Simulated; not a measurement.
# Gate voltage and capacitance of an AA-stacked 1T-PtS₂ bilayer from monolayer polarisabilities

## What is wanted

A PtS₂ bilayer lies between two gates carrying equal and opposite charge. A device model needs the voltage that goes with a given charge, and it would be convenient to get it from data on the single layer, without a new calculation for every stack. The case here is a neutral, undoped bilayer with $5.00\times10^{12}$ elementary charges per cm² on each gate and vacuum between gates and stack.

| quantity | symbol | value | unit | origin |
| --- | --- | --- | --- | --- |
| dipole of a cell per unit field along the normal, free 1T-PtS₂ monolayer, atoms held, small fields | $\alpha_a$ | 0.2678 | e Å²/V | computed [1] |
| area of its cell | $A_a$ | 10.86 | Å² | computed [1] |
| distance between the gates' charge planes | $d$ | 17.23 | Å | computed [2] |
| distance from the outermost atoms to each gate | $g$ | 5.000 | Å | computed [2] |
| charge density on each gate, in elementary charges | $n$ | 5.00×10¹² | cm⁻² | chosen condition |
| area of the stack's own cell | $A_s$ | 10.98 | Å² | computed [2] |
| distance between the mid-planes of neighbouring sheets | $d_{12}$ | 4.778 | Å | computed [3] |

[1] Computed: unnamed code, plane-wave DFT, PBE-D3(BJ), built-in PAW; response to a field along the normal, atoms held.

[2] Computed: unnamed code, plane-wave DFT, PBE-D3(BJ), built-in PAW; response to a displacement field between two gates.

[3] Computed: unnamed code, plane-wave DFT, PBE-D3(BJ), built-in PAW.

Constants: $e$ = 1.6022×10⁻¹⁹ C; $\varepsilon_0$ = 8.8542×10⁻¹² F/m.

The polarisability $\alpha_a$ is the dipole that one cell of a free monolayer acquires per unit of applied field along the normal. The atoms are held, so only the electrons respond.

## Model

Gauss's law fixes the displacement between the gates at $D=\sigma$, whatever lies there. In the vacuum gaps the field is $F_0=\sigma/\varepsilon_0$. Inside the stack the plane-averaged field is lowered by the polarisation $P(z)$, and the voltage due to the gate charge is

$$V=\int\frac{D-P(z)}{\varepsilon_0}\,dz=F_0d-\frac{1}{\varepsilon_0}\int P(z)\,dz .$$

The last integral is the induced dipole per area. Two approximations turn it into monolayer data. The response is taken as linear, and each sheet is taken to respond as if it were alone. The second rests on the fact that a uniformly polarised sheet makes no field outside itself, so its neighbour still feels $F_0$. Each sheet then contributes $\alpha_iF_0/A_i$, and

$$V=F_0(d-\ell),\qquad \ell=\sum_i\frac{\alpha_i}{\varepsilon_0A_i},\qquad \frac{C}{A}=\frac{\varepsilon_0}{d-\ell}.$$

The screening length $\ell$ is the length of vacuum that the stack takes out of the capacitor.

## Working

**Charge and displacement field.** With $1\ \text{cm}^{-2}=10^4\ \text{m}^{-2}$,

$$\sigma=(5.000\times10^{12})\times10^4\times(1.6022\times10^{-19})=0.008011\ \text{C/m}^2,$$

$$\frac{D}{\varepsilon_0}=\frac{0.008011}{8.8542\times10^{-12}}\times10^{-9}=0.9048\ \text{V/nm}.$$

**Screening length.** The polarisability is in e Å²/V, so the vacuum permittivity is needed in matching units:

$$\tilde\varepsilon_0=\frac{8.8542\times10^{-12}}{1.6022\times10^{-19}}\times10^{-10}=0.005526\ \text{e/(V Å)}.$$

For two equal sheets,

$$\ell=\frac{2\times0.2678}{0.005526\times10.86}=8.925\ \text{Å}.$$

**Voltage and capacitance.** The electrostatic distance is

$$d_v=d-\ell=17.23-8.925=8.305\ \text{Å}.$$

With 10 Å to the nanometre, and $1\ \text{F/m}^2=100\ \text{µF/cm}^2$,

$$V=\frac{0.9048\times8.305}{10}=0.7514\ \text{V},$$

$$\frac{C}{A}=\frac{8.8542\times10^{-12}}{8.305\times10^{-10}}\times100=1.066\ \text{µF/cm}^2.$$

The same gates without the bilayer would stand at

$$V_0=\frac{0.9048\times17.23}{10}=1.559\ \text{V},$$

so the stack removes about half the voltage.

**Choice of cell area.** The bilayer's own cell is slightly larger than that of the free sheet. If the dipole per cell is kept and spread over the larger cell,

$$d_v'=17.23-\frac{2\times0.2678}{0.005526\times10.98}=8.403\ \text{Å}.$$

| step | symbol | value | unit |
| --- | --- | --- | --- |
| charge density | $\sigma$ | 0.008011 | C/m² |
| displacement field | $D/\varepsilon_0$ | 0.9048 | V/nm |
| vacuum permittivity in e/(V Å) | $\tilde\varepsilon_0$ | 0.005526 | e/(V Å) |
| screening length of the stack, summed over its sheets | $\ell$ | 8.925 | Å |
| electrostatic distance | $d_v$ | 8.305 | Å |
| voltage between the gates | $V$ | 0.7514 | V |
| capacitance per area | $C/A$ | 1.066 | µF/cm² |
| voltage of the empty capacitor, for scale | $V_0$ | 1.559 | V |
| electrostatic distance with each dipole spread over the stack's cell | $d_v'$ | 8.403 | Å |

## Why to pass on a length and not a permittivity

The result can be read as two vacuum gaps in series with a slab of thickness $t$ and permittivity $\varepsilon_\perp$. Equating $d-\ell$ with $(d-t)+t/\varepsilon_\perp$ gives $t/\varepsilon_\perp=t-\ell$. If the slab ends at the outermost atoms, $t=d-2g$ is about 7.2 Å, which is less than $\ell$, and the permittivity comes out negative. The electronic response reaches beyond the outer sulfur nuclei. If $t$ is instead two sheet spacings, about 9.6 Å, the slab counts as only some 0.6 Å of vacuum. The permittivity thus hangs on where the slab is said to end, while $\ell$ does not.

## Check against explicit gates

The reference is a calculation of the whole bilayer between gates, with the same functional, PBE-D3(BJ), and the atoms again held. The gates are Gaussian sheets of charge, each with a repulsive barrier ahead of it that keeps electrons off. The voltage is the potential behind one gate less that behind the other, less its value without charge.

Computed voltage against displacement field (computed: unnamed code, plane-wave DFT, PBE-D3(BJ), built-in PAW; response to a displacement field between two gates):

| D/ε₀ (V/nm) | voltage (V) |
| --- | --- |
| −1.810 | −1.516 |
| 0 | 0 |
| 0.9048 | 0.7579 |
| 1.810 | 1.516 |
| 2.714 | 2.273 |
| 3.619 | 3.031 |

The voltage is linear in the field over this range, so the linear approximation is not the source of the difference. The slope of the fitted line is the reference electrostatic distance.

| quantity | model | reference value | unit | model less reference |
| --- | --- | --- | --- | --- |
| electrostatic distance; reference: straight line fitted to all tabulated points, explicit gate charges | 8.305 | 8.376 (a) | Å | −0.071 (−0.8 %) |
| electrostatic distance with the stack's cell area | 8.403 | 8.376 (a) | Å | +0.027 (+0.3 %) |
| voltage at the chosen charge; reference: potential behind one gate less behind the other, less its value without charge | 0.7514 | 0.7579 (a) | V | −0.0065 (−0.9 %) |

(a) Full calculation, as in [2].

The estimate is 0.071 Å short; the voltage shows the same miss. Three causes are in play.

- **Cell area.** Using the stack's cell lengthens the estimate by 0.098 Å, more than the whole miss, and carries it past the reference. The shift is plain arithmetic, but it assumes that stretching a sheet leaves its dipole per cell unchanged. If the dipole grew in proportion to the area, there would be no shift at all. The closer agreement of the second value is therefore no proof that it is the better estimate.
- **Barriers.** They trim the outer tail of the density and with it the screening, which lengthens the reference distance. That is the right sign for the first miss and the wrong one for the second. The size is not known from these numbers.
- **Overlap of neighbouring layers.** One layer's screening length is about 4.5 Å and the mid-planes are 4.778 Å apart, so the tails of their responses must overlap and strict additivity fails. The sign is open: each tail lies in a field already weakened by the neighbour, while the strong coupling between PtS₂ layers may make the pair more polarisable.

## Answer and its doubt

At the chosen charge the displacement field is 0.9048 V/nm, the estimated voltage 0.75 V and the capacitance 1.07 µF/cm². Adding the monolayer responses costs about 1 % here.

The doubt for a real bilayer is larger, because both calculations share it. PBE tends to make semiconductors too polarisable; since $\ell$ and $d_v$ are nearly equal, an $\alpha_a$ too large by a few per cent makes the voltage too low by about as much. Moving ions would add screening and lower a steady gate voltage. Spin-orbit coupling, left out on both sides, alters the gap and the screening in a compound of so heavy a metal. The estimate also fails if the field closes the gap or if carriers enter the stack.

Geometry matters as much: each further ångström of vacuum adds about 0.09 V at this charge. A device with solid spacers needs their own voltage drop in place of that of the vacuum gaps.

## What would do better

The monolayer polarisability recomputed at the bilayer's cell area would settle the first cause, and a single sheet between the same gates and barriers would settle the second. For the real material, the response should be computed with relaxed ions and spin-orbit coupling, or the capacitance measured on a dual-gated, undoped bilayer with well-characterised spacers.

A neighbouring quantity is the extra voltage when a third sheet is added at the same charge and the same outer gaps. By the same law it is the vacuum field times the difference between the layer spacing and one layer's screening length, a difference of only about 0.3 Å. The effects of the gates largely cancel in this difference, so it would be a sharp test of whether neighbouring sheets really respond independently.

Measured cost of this study's runs, whether or not they are used above (PBE-D3(BJ), PtS2, cutoff 420 eV), on shared hosts:

| run | atoms | k-mesh | hardware | runs | wall time |
| --- | --- | --- | --- | --- | --- |
| SCF, bands and DOS | 6 | 24×24×1 | 4 threads of Arm Neoverse V1 | 3 | 58 to 66 s each |
| SCF and bands | 6 | 24×24×1 | 4 threads of Arm Neoverse V1 | 3 | 63 to 71 s each |
| SCF, bands and DOS | 3 | 18×18×1 | 2 threads of Arm Neoverse V2 | 2 | 25 to 27 s each |
| SCF and bands | 3 | 18×18×1 | 2 threads of Arm Neoverse V2 | 4 | 18 s each |
